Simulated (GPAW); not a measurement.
Records of electronic-structure calculations.

**The basis that the transmission of a carbon nanotube (5, 5); one C replaced by Si needs**

The cell holds 240 atoms: 239 C and 1 Si. Its edges and angles: a = 14.780 Å, b = 14.780 Å, c = 29.514 Å, α = 90.0°, β = 90.0°, γ = 90.0°. Regions: left lead, 100 atoms (100 C); channel, 40 atoms (39 C and 1 Si); right lead, 100 atoms (100 C). Vacuum lies along a and b. The structure is stacked along c, and the current runs across the ab planes.

| Quantity | Value |
| --- | --- |
| method | GPAW LCAO, PAW setups; Landauer transmission from Green's functions with principal layers (ASE), zero bias (and 1 further level or step) |
| program | GPAW 26.7.0 |
| settings of one run | szp(dzp) basis, PBE, grid spacing 0.2 Å, smearing width 0.1 eV, energies (-2, 2, 0.05) eV, broadening 0.0001 eV, 1×1×3 SCF mesh, 15 k-points along the leads, period 7.37854 Å, temperature 500 K, bias (0.1, 0.2, 0.5, 1, 1.5, 2) V, repeats 2 |
| cost | 4 runs, 3.4 h in all on 1 thread of Arm Neoverse V2, shared host (the runs of this entry) |
| notes | The geometry was built from estimated bond lengths and not relaxed, so the numbers describe this model structure. The currents use the zero-bias T(E) throughout, which holds only while the bias is small against the distance to the nearest feature. |
| conductance | 1.97 G₀ |
| transmission at the Fermi level, mean of the spins | 1.97 |
| thermopower | about 0 (under 1.5 μV/K) |

In the szp basis the junction conducts 1.97 G₀ at 500 K, with T = 1.97 a spin at the Fermi level; the sz basis reaches that conductance within 10 %. At the Fermi level two eigenchannels carry the current (1.00 and 0.97).

[Hosts, paths, dates, database ids (printed as entryN), source tags and the programs' standing remarks are cut or masked in the printed files.]
